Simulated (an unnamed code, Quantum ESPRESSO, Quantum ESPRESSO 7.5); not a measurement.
## Os(0001), 4 layers, one monolayer of H on top sites against a metal electrode

How does the Fermi level of Os(0001), 4 layers, one monolayer of H on top sites move as charge is added against a counter-electrode?

Calculated with Quantum ESPRESSO 7.5; plane-wave DFT, PBE, GBRV ultrasoft pseudopotentials (geometry by the unnamed code with PAW datasets; geometry under PBE).

## (1) Set-up

The cell holds 5 atoms: 4 Os and 1 H. Cell: a = 2.740 Å, b = 2.740 Å, c = 24.490 Å, α = 90.0°, β = 90.0°, γ = 60.0°. It derives from Os. Vacuum lies along c.

## (2) Relaxation with the unnamed code

A relaxation in the unnamed code fixes the structure of this slab for the runs on it.

Contents of input.yaml:

```yaml
crystal:
  lattice:
    - [2.74, 0.0, 0.0]
    - [1.37, 2.3729096064, 0.0]
    - [0.0, 0.0, 24.48969]
  atoms:
    - { symbol: Os, position: [0.6666666667, 0.6666666667, 0.3185013775] }
    - { symbol: Os, position: [0.0, 0.0, 0.4068336512] }
    - { symbol: Os, position: [0.6666666667, 0.6666666667, 0.4951659249] }
    - { symbol: Os, position: [0.0, 0.0, 0.5834981986] }
    - { symbol: H, position: [0.0, 0.0, 0.654956841] }
kpoints:
  mp_grid: { grid: [12, 12, 1] }
hamiltonian:
  xc: pbe
scf:
  occupations: { method: fermi_dirac, width: 0.1 }
  convergence: { dr2_threshold: 1.0e-08 }
efield:
  axis: 3
  dipole_correction: true
  ramp_position: 0.97
  ramp_width: 0.04
relax:
  f_tol: 0.01
  constraints: [{ sites: [0, 1] }]
output:
  write_potential: true
  write_density: true
  volumetric_format: npy
```

Command:

```bash
dft run input.yaml --threads 4 --pin off --max-ram 8192MiB --backend cpu --events-out ev --progress --plain --runs-dir out
```

Numbers of over 12 decimals in the logs are rounded to 6 here.

The log of the run:

```text
Engine: dft, aarch64-unknown-linux-gnu
Pseudopotentials: kind: paw
Pseudopotential: Os, paw, valence charge 16, recommended cutoff 420 eV (normal), Os.paw
Pseudopotential: H, paw, valence charge 1, recommended cutoff 420 eV (normal), H.paw
Functional definition: PBE
  parameter kappa = 0.804
  parameter beta = 0.066725
  exchange = pbe_x(kappa = kappa, mu = beta*pi^2/3)
  correlation = pbe_c(beta = beta)
Crystal: 5 atoms, lattice volume = 159.226 Å³
Basis set: ecut = 420 eV, 3123 PW (Γ), exchange–correlation on 40×40×360 points (8 copies of the dense FFT grid, shifted against one another)
Bands: 39, of which v1, the nominal top of the filled ones, is band 33 counted from 1 (32 counted from 0)
Symmetry: 6 space group operations
Space group: P3m1 (ITA 156), of the structure as read, at distance tolerance 5.4e-5 Å
k-points: 19 of 144 (time reversal used)
Non-local potential: Os, projectors of the file, l = 0: 3, l = 1: 2, l = 2: 2, l = 3: 1
Non-local potential: H, projectors of the file, l = 0: 2, l = 1: 1
PAW form: soft (Blöchl's): semilocal exchange-correlation on the pseudo side does not see the compensation charge
PAW one-centre angular grid: Os, 590 points (default); XC on 64 Gauss nodes
PAW one-centre angular grid: H, 110 points (default); XC on 64 Gauss nodes
Initial density: superposition of atomic densities (neutral atoms: chi_scale 0, normalization atom), corrected by the library's trained network
Initial wavefunctions: pseudopotential atomic-orbital guess
Functional: x = pbe(κ = 0.804, μ = 0.219515), c = pbe(β = 0.066725)
SCF iter   1: F=—  HF=-45551.912310 eV  |F-HF|=—  |Δ(HF+E_count)|=         —  Δρ=7.82e-3  dr2=2.55e-1  ethr=1.77e-3  p=-0.004 e·Å  D=-4.34e-3 V/Å  ΔV_dip=0.11 eV  dr2_dipole=2.97e-3  V_vac-E_F(+/−)=5.47/5.37 eV  ⟨swp⟩=8.4  Hψ=3538  notcnv=0
efield: sawtooth ramp at fractional position 0.9700 (set: `efield.ramp_position`, or a place that a band, a saddle search or an elastic batch's reference lends), width 0.0400; the density the first Hamiltonian is built on has a dipole p = -0.004 e·Å; the dipole correction subtracts the counter field D = -4.34e-3 V/Å, which shifts the + side's vacuum level by +0.11 eV against the − side's; the planar-averaged density in the ramp window peaks in size at 9.6e-5 e/Å³
preconditioner: auto → LDOS  [metal: Δε(μ)=0.072 eV  Ē_g=5.576 eV  σ=0.100 eV  W_gap=0.18  n_scr=18 (ndim 8)  ℏωp=16.9 eV  f_vac=0.555  D(μ)=2.81/eV (n_scr^D=12)  β→1.0]
SCF iter   2: F=—  HF=-45551.913518 eV  |F-HF|=—  |Δ(HF+E_count)|=   1.21e-3  Δρ=2.74e-3  dr2=6.82e-2  ethr=3.92e-4  p=-0.024 e·Å  D=-2.69e-2 V/Å  ΔV_dip=0.66 eV  dr2_dipole=2.86e-4  V_vac-E_F(+/−)=5.98/5.33 eV  ⟨swp⟩=2.4  Hψ=1244  notcnv=0
SCF iter   3: F=—  HF=-45551.909328 eV  |F-HF|=—  |Δ(HF+E_count)|=   4.19e-3  Δρ=1.11e-3  dr2=8.10e-3  ethr=1.05e-4  p=-0.023 e·Å  D=-2.56e-2 V/Å  ΔV_dip=0.63 eV  dr2_dipole=1.68e-5  V_vac-E_F(+/−)=6.03/5.40 eV  ⟨swp⟩=2.1  Hψ=1048  notcnv=0
SCF iter   4: F=—  HF=-45551.908366 eV  |F-HF|=—  |Δ(HF+E_count)|=   9.62e-4  Δρ=2.47e-4  dr2=2.14e-4  ethr=1.25e-5  p=-0.022 e·Å  D=-2.49e-2 V/Å  ΔV_dip=0.61 eV  dr2_dipole=2.23e-6  V_vac-E_F(+/−)=5.99/5.38 eV  ⟨swp⟩=2.6  Hψ=1160  notcnv=0
SCF iter   5: F=—  HF=-45551.908351 eV  |F-HF|=—  |Δ(HF+E_count)|=   1.50e-5  Δρ=7.42e-5  dr2=1.19e-5  ethr=3.29e-7  p=-0.023 e·Å  D=-2.56e-2 V/Å  ΔV_dip=0.63 eV  dr2_dipole=3.01e-6  V_vac-E_F(+/−)=6.01/5.38 eV  ⟨swp⟩=3.0  Hψ=1388  notcnv=0
SCF iter   6: F=—  HF=-45551.908352 eV  |F-HF|=—  |Δ(HF+E_count)|=   6.55e-7  Δρ=2.21e-5  dr2=7.32e-7  ethr=1.83e-8  p=-0.023 e·Å  D=-2.56e-2 V/Å  ΔV_dip=0.63 eV  dr2_dipole=2.66e-8  V_vac-E_F(+/−)=6.01/5.38 eV  ⟨swp⟩=2.6  Hψ=1292  notcnv=0
SCF iter   7: F=—  HF=-45551.908349 eV  |F-HF|=—  |Δ(HF+E_count)|=   2.83e-6  Δρ=7.32e-6  dr2=1.80e-7  ethr=1.13e-9  p=-0.023 e·Å  D=-2.56e-2 V/Å  ΔV_dip=0.63 eV  dr2_dipole=5.16e-9  V_vac-E_F(+/−)=6.01/5.38 eV  ⟨swp⟩=2.7  Hψ=1336  notcnv=0
SCF iter   8: F=—  HF=-45551.908349 eV  |F-HF|=—  |Δ(HF+E_count)|=   1.24e-7  Δρ=2.65e-6  dr2=1.45e-8  ethr=2.77e-10  p=-0.023 e·Å  D=-2.56e-2 V/Å  ΔV_dip=0.63 eV  dr2_dipole=2.70e-9  V_vac-E_F(+/−)=6.01/5.38 eV  ⟨swp⟩=2.4  Hψ=1146  notcnv=0
SCF iter   9: F=-45551.908349 eV  HF=-45551.908349 eV  |F-HF|=8.87e-9  |Δ(HF+E_count)|=   3.47e-8  Δρ=1.05e-6  dr2=2.48e-9  ethr=1.54e-11  p=-0.023 e·Å  D=-2.56e-2 V/Å  ΔV_dip=0.63 eV  dr2_dipole=1.55e-10  V_vac-E_F(+/−)=6.01/5.38 eV  ⟨swp⟩=10.5  Hψ=5325  notcnv=0
SCF 1 converged in 9 iterations: F = -45551.908349 eV  dr2 = 2.48e-9
  greatest PAW one-centre occupation: 1.000 electrons in one spin orbital (limit 2), on the Os atom at site 2 (counted from 0), in its partial waves of l = 0
relax step   1: F+E_penalty+E_count = -45551.90834948 eV  Δ(F+E_penalty+E_count) = +0.000e0 eV  max|allowed force component| = 1.426e0 eV/Å  Δτ_max = 0.0000 Å  (9 SCF iters, accepted)
Initial density: handed on by an earlier stage of this run
Initial wavefunctions: those handed on with the density
iter 1 solved again at ethr=8.98e-4 eV; its pass at ethr=3.10e-3 eV (dr2=5.83e-1 eV) is discarded
SCF iter   1: F=—  HF=-45551.980571 eV  |F-HF|=—  |Δ(HF+E_count)|=         —  Δρ=8.85e-3  dr2=5.96e-1  ethr=8.98e-4  p=-0.023 e·Å  D=-2.56e-2 V/Å  ΔV_dip=0.63 eV  dr2_dipole=2.00e-1  V_vac-E_F(+/−)=6.05/5.42 eV  ⟨swp⟩=1.9  Hψ=2659  notcnv=0
efield: sawtooth ramp at fractional position 0.9700 (set: `efield.ramp_position`, or a place that a band, a saddle search or an elastic batch's reference lends), width 0.0400; the density the first Hamiltonian is built on has a dipole p = -0.023 e·Å; the dipole correction subtracts the counter field D = -2.56e-2 V/Å, which shifts the + side's vacuum level by +0.63 eV against the − side's; the planar-averaged density in the ramp window peaks in size at 2.2e-6 e/Å³
preconditioner: auto → LDOS  [metal: Δε(μ)=0.056 eV  Ē_g=5.642 eV  σ=0.100 eV  W_gap=0.14  n_scr=18 (ndim 8)  ℏωp=16.9 eV  f_vac=0.562  D(μ)=2.94/eV (n_scr^D=14)  β→1.0]
SCF iter   2: F=—  HF=-45551.965253 eV  |F-HF|=—  |Δ(HF+E_count)|=   1.53e-2  Δρ=4.26e-3  dr2=1.11e-1  ethr=8.98e-4  p=-0.021 e·Å  D=-2.39e-2 V/Å  ΔV_dip=0.58 eV  dr2_dipole=1.70e-2  V_vac-E_F(+/−)=5.94/5.36 eV  ⟨swp⟩=2.2  Hψ=1124  notcnv=0
SCF iter   3: F=—  HF=-45551.956470 eV  |F-HF|=—  |Δ(HF+E_count)|=   8.78e-3  Δρ=1.56e-3  dr2=1.93e-2  ethr=1.71e-4  p=-0.020 e·Å  D=-2.28e-2 V/Å  ΔV_dip=0.56 eV  dr2_dipole=7.87e-4  V_vac-E_F(+/−)=5.93/5.37 eV  ⟨swp⟩=2.1  Hψ=1231  notcnv=0
[...]
SCF iter   1: F=—  HF=-45551.999918 eV  |F-HF|=—  |Δ(HF+E_count)|=         —  Δρ=3.14e-3  dr2=9.86e-2  ethr=7.67e-4  p=-0.022 e·Å  D=-2.55e-2 V/Å  ΔV_dip=0.62 eV  dr2_dipole=3.18e-2  V_vac-E_F(+/−)=5.99/5.37 eV  ⟨swp⟩=2.3  Hψ=1451  notcnv=0
efield: sawtooth ramp at fractional position 0.9700 (set: `efield.ramp_position`, or a place that a band, a saddle search or an elastic batch's reference lends), width 0.0400; the density the first Hamiltonian is built on has a dipole p = -0.022 e·Å; the dipole correction subtracts the counter field D = -2.55e-2 V/Å, which shifts the + side's vacuum level by +0.62 eV against the − side's; the planar-averaged density in the ramp window peaks in size at 3.8e-6 e/Å³
preconditioner: auto → LDOS  [metal: Δε(μ)=0.098 eV  Ē_g=5.626 eV  σ=0.100 eV  W_gap=0.24  n_scr=18 (ndim 8)  ℏωp=16.9 eV  f_vac=0.561  D(μ)=2.78/eV (n_scr^D=12)  β→1.0]
SCF iter   2: F=—  HF=-45551.998107 eV  |F-HF|=—  |Δ(HF+E_count)|=   1.81e-3  Δρ=1.59e-3  dr2=1.79e-2  ethr=1.52e-4  p=-0.023 e·Å  D=-2.57e-2 V/Å  ΔV_dip=0.63 eV  dr2_dipole=2.77e-3  V_vac-E_F(+/−)=6.02/5.39 eV  ⟨swp⟩=1.8  Hψ=970  notcnv=0
SCF iter   3: F=—  HF=-45551.996523 eV  |F-HF|=—  |Δ(HF+E_count)|=   1.58e-3  Δρ=4.50e-4  dr2=1.44e-3  ethr=2.75e-5  p=-0.023 e·Å  D=-2.59e-2 V/Å  ΔV_dip=0.63 eV  dr2_dipole=3.32e-5  V_vac-E_F(+/−)=6.01/5.38 eV  ⟨swp⟩=2.0  Hψ=1068  notcnv=0
SCF iter   4: F=—  HF=-45551.996392 eV  |F-HF|=—  |Δ(HF+E_count)|=   1.31e-4  Δρ=7.85e-5  dr2=3.51e-5  ethr=2.22e-6  p=-0.022 e·Å  D=-2.51e-2 V/Å  ΔV_dip=0.62 eV  dr2_dipole=1.11e-6  V_vac-E_F(+/−)=6.00/5.38 eV  ⟨swp⟩=2.5  Hψ=1093  notcnv=0
SCF iter   5: F=—  HF=-45551.996396 eV  |F-HF|=—  |Δ(HF+E_count)|=   3.60e-6  Δρ=2.10e-5  dr2=7.76e-7  ethr=5.39e-8  p=-0.022 e·Å  D=-2.53e-2 V/Å  ΔV_dip=0.62 eV  dr2_dipole=2.56e-7  V_vac-E_F(+/−)=6.00/5.38 eV  ⟨swp⟩=2.7  Hψ=1322  notcnv=0
SCF iter   6: F=—  HF=-45551.996394 eV  |F-HF|=—  |Δ(HF+E_count)|=   1.63e-6  Δρ=6.24e-6  dr2=1.42e-7  ethr=1.19e-9  p=-0.022 e·Å  D=-2.52e-2 V/Å  ΔV_dip=0.62 eV  dr2_dipole=4.44e-8  V_vac-E_F(+/−)=6.00/5.38 eV  ⟨swp⟩=3.0  Hψ=1476  notcnv=0
SCF iter   7: F=-45551.996394 eV  HF=-45551.996394 eV  |F-HF|=2.89e-8  |Δ(HF+E_count)|=   1.44e-7  Δρ=1.77e-6  dr2=5.93e-9  ethr=1.54e-11  p=-0.022 e·Å  D=-2.52e-2 V/Å  ΔV_dip=0.62 eV  dr2_dipole=1.22e-10  V_vac-E_F(+/−)=6.00/5.38 eV  ⟨swp⟩=9.4  Hψ=5913  notcnv=0
SCF 3 converged in 7 iterations: F = -45551.996394 eV  dr2 = 5.93e-9
relax step   3: F+E_penalty+E_count = -45551.99639447 eV  Δ(F+E_penalty+E_count) = -4.245e-2 eV  max|allowed force component| = 1.064e-1 eV/Å  Δτ_max = 0.0494 Å  (7 SCF iters, accepted)
[...]
relax step   4: F+E_penalty+E_count = -45551.99716567 eV  Δ(F+E_penalty+E_count) = -7.712e-4 eV  max|allowed force component| = 2.571e-2 eV/Å  Δτ_max = 0.0143 Å  (6 SCF iters, accepted)
SCF iter   1: F=—  HF=-45551.997184 eV  |F-HF|=—  |Δ(HF+E_count)|=         —  Δρ=6.00e-5  dr2=9.67e-6  ethr=6.62e-8  p=-0.022 e·Å  D=-2.53e-2 V/Å  ΔV_dip=0.62 eV  dr2_dipole=1.10e-6  V_vac-E_F(+/−)=6.00/5.38 eV  ⟨swp⟩=3.0  Hψ=1511  notcnv=0
efield: sawtooth ramp at fractional position 0.9700 (set: `efield.ramp_position`, or a place that a band, a saddle search or an elastic batch's reference lends), width 0.0400; the density the first Hamiltonian is built on has a dipole p = -0.022 e·Å; the dipole correction subtracts the counter field D = -2.53e-2 V/Å, which shifts the + side's vacuum level by +0.62 eV against the − side's; the planar-averaged density in the ramp window peaks in size at 4.0e-6 e/Å³
preconditioner: auto → LDOS  [metal: Δε(μ)=0.097 eV  Ē_g=5.617 eV  σ=0.100 eV  W_gap=0.24  n_scr=18 (ndim 8)  ℏωp=16.9 eV  f_vac=0.560  D(μ)=2.83/eV (n_scr^D=12)  β→1.0]
SCF iter   2: F=—  HF=-45551.997180 eV  |F-HF|=—  |Δ(HF+E_count)|=   3.83e-6  Δρ=4.14e-5  dr2=1.25e-5  ethr=1.49e-8  p=-0.022 e·Å  D=-2.54e-2 V/Å  ΔV_dip=0.62 eV  dr2_dipole=3.45e-7  V_vac-E_F(+/−)=6.00/5.38 eV  ⟨swp⟩=2.9  Hψ=1480  notcnv=0
SCF iter   3: F=—  HF=-45551.997179 eV  |F-HF|=—  |Δ(HF+E_count)|=   1.46e-6  Δρ=1.44e-5  dr2=1.28e-6  ethr=1.49e-8  p=-0.022 e·Å  D=-2.54e-2 V/Å  ΔV_dip=0.62 eV  dr2_dipole=5.99e-8  V_vac-E_F(+/−)=6.00/5.38 eV  ⟨swp⟩=2.5  Hψ=1262  notcnv=0
SCF iter   4: F=—  HF=-45551.997179 eV  |F-HF|=—  |Δ(HF+E_count)|=   2.17e-7  Δρ=1.98e-6  dr2=2.20e-8  ethr=1.97e-9  p=-0.022 e·Å  D=-2.54e-2 V/Å  ΔV_dip=0.62 eV  dr2_dipole=3.45e-9  V_vac-E_F(+/−)=6.00/5.38 eV  ⟨swp⟩=2.7  Hψ=1293  notcnv=0
SCF iter   5: F=-45551.997179 eV  HF=-45551.997179 eV  |F-HF|=9.46e-11  |Δ(HF+E_count)|=   4.38e-9  Δρ=7.13e-7  dr2=2.20e-9  ethr=1.54e-11  p=-0.022 e·Å  D=-2.54e-2 V/Å  ΔV_dip=0.62 eV  dr2_dipole=2.45e-10  V_vac-E_F(+/−)=6.00/5.38 eV  ⟨swp⟩=10.7  Hψ=5526  notcnv=0
SCF 5 converged in 5 iterations: F = -45551.997179 eV  dr2 = 2.20e-9
relax step   5: F+E_penalty+E_count = -45551.99717859 eV  Δ(F+E_penalty+E_count) = -1.292e-5 eV  max|allowed force component| = 2.678e-3 eV/Å  Δτ_max = 0.0011 Å  (5 SCF iters, accepted)
NSCF: frozen V_eff on 19 k-points
the band table was solved once a step of the walk had ended and its energy, with any forces and stress, was formed, with the checks that follow a solve (3219 applications of the Hamiltonian). They found nothing against the state; the energy, forces and stress were not computed again (output.eigenvalues in the input reference)
SCF converged after 5 iterations
Free energy (F): -45551.997179 eV
Harris-Foulkes:  -45551.997179 eV  (|F-HF|=9.46e-11)
Internal energy: -45551.902295 eV  (E = F + TS)
E sigma→0 (E₀):  -45551.949737 eV
Entropy (-TS):   -0.094884 eV (-18.977 meV/atom)
Fermi energy:    5.523414 eV
Dipole field:    D = -0.025387 V/Å  (p = -0.022339 e·Å, saw-weighted, corrected)
Work function:   Φ+ = 6.0019 eV   Φ− = 5.3802 eV
Levels:          The Fermi level and band energies are counted from a zero that moves with the ramp; work functions are not
--- Per-component energies (eV) ---
  E_band       = -1549.332331
  E_kinetic    = 2255.051167
  E_local      = -103588.505962  (includes V_loc(G=0)·N_el)
  E_nonlocal   = -6.284085
  E_hartree    = 50886.492021
  E_xc         = -1072.529878
  E_vxc        = -1143.362119  (∫ρ·V_xc dr)
  E_paw        = -36047.068775  (= ΣΔE_a)
  E_vpaw       = -837.743030  (= ΣTr[D̂ρ^β])
  E_aug_tail   = -0.001487  (compensation charges beyond the density's cutoff)
  E_efield     = 0.000284  (sawtooth field / dipole correction)
  E_vefield    = -1.460881  (∫n·V_field dr)
  E_ewald      = 42020.944421
  E_smearing   = -0.094884  (= −TS)
  E_closure    = 0.000000  (closes the sum)
  Σ components = -45551.997179   (vs F -45551.997179, Δ=0.00e0)
--- Forces (eV/Å), atoms counted from 1 ---
  atom   1  Os     0.00000000    -0.00000000     0.43032857
  atom   2  Os    -0.00000000     0.00000000    -0.43135444
  atom   3  Os     0.00000000    -0.00000000    -0.00053607
  atom   4  Os     0.00000000     0.00000000     0.00267761
  atom   5  H      0.00000000    -0.00000000    -0.00111557
  max |Σ_I F_I| component: 1.03e-7 eV/Å
--- Band table (eV; the first three rows and the last of 19) ---
  k-point 0: bands = [... 29 lower, 3.4033, 3.4033, 3.9876, 4.7804, 4.7804, 5.6072, 6.0393, 6.0393, ... 2 higher]
  k-point 1: bands = [... 29 lower, 3.4504, 3.6029, 3.8548, 4.5209, 4.7002, 5.0607, 5.9611, 6.0756, ... 2 higher]
  k-point 2: bands = [... 29 lower, 3.4106, 3.8577, 4.0013, 4.1894, 4.8126, 4.8463, 5.8325, 6.2262, ... 2 higher]
  k-point 18: bands = [... 29 lower, 3.8425, 4.2153, 4.9091, 6.4533, 6.6697, 7.1791, 7.2932, 9.5548, ... 2 higher]
--- Relaxed structure (5 steps of the walk, 5 accepted, 0 SCFs on fresh bases) ---
  F+E_penalty+E_count = -45551.99717859 eV   max|allowed force component| = 2.678e-3 eV/Å
  atoms:
    - { symbol: Os, position: [0.666667, 0.666667, 0.3185013775] }
    - { symbol: Os, position: [0, 0, 0.4068336512] }
    - { symbol: Os, position: [0.666667, 0.666667, 0.494957] }
    - { symbol: Os, position: [-4.536407806551816e-19, 0, 0.582812] }
    - { symbol: H, position: [-3.491969667081207e-18, 0, 0.649678] }
```

It took 12 s on 4 threads of Arm Neoverse V2, shared host; peak memory 0.47 GiB.

Relaxation path:

```csv
step,energy less that of the first step (eV),largest force component (eV/Å)
1,0.0000,1.4263
2,-0.0456,1.2794
3,-0.0880,0.1064
4,-0.0888,0.0257
5,-0.0888,0.0027
```

Forces are held to the 6 operations that the run works with; a distortion that breaks them can't arise in this run.

The atoms that moved most (Å):

```csv
atom,dx,dy,dz,length
H5,0.000,0.000,-0.129,0.129
Os4,0.000,0.000,-0.017,0.017
Os3,0.000,0.000,-0.005,0.005
```

The relaxation lowers the energy by 18 meV an atom. Held were the atoms numbered 1 and 2; the forces quoted are those on the free ones.

Numbers from this step:

```
free energy                     : -45551.9972 eV
energy at zero smearing         : -45551.9497 eV
smearing term TS                : 0.09488 eV
Fermi energy                    : 5.523 eV
symmetry operations             : 6
work function of the upper face : 6.002 eV
work function of the lower face : 5.380 eV
dipole along the normal         : -0.02234 e·Å
```

(Continued in part 2 of 6.)

[Logs are printed without paths, hosts, clocks, repeated set-up lines and the standing remarks that a program may print on its own settings, such as how far it seeks lower states.]

[Hosts, paths, dates, database ids (printed as entryN), source tags and the programs' standing remarks are cut or masked in the printed files.]

[Maps of the electrostatic potential energy from the unnamed code leave out the sawtooth potential of an applied field or a dipole correction, so their vacuum need not be flat; planar profiles and work functions include it.]
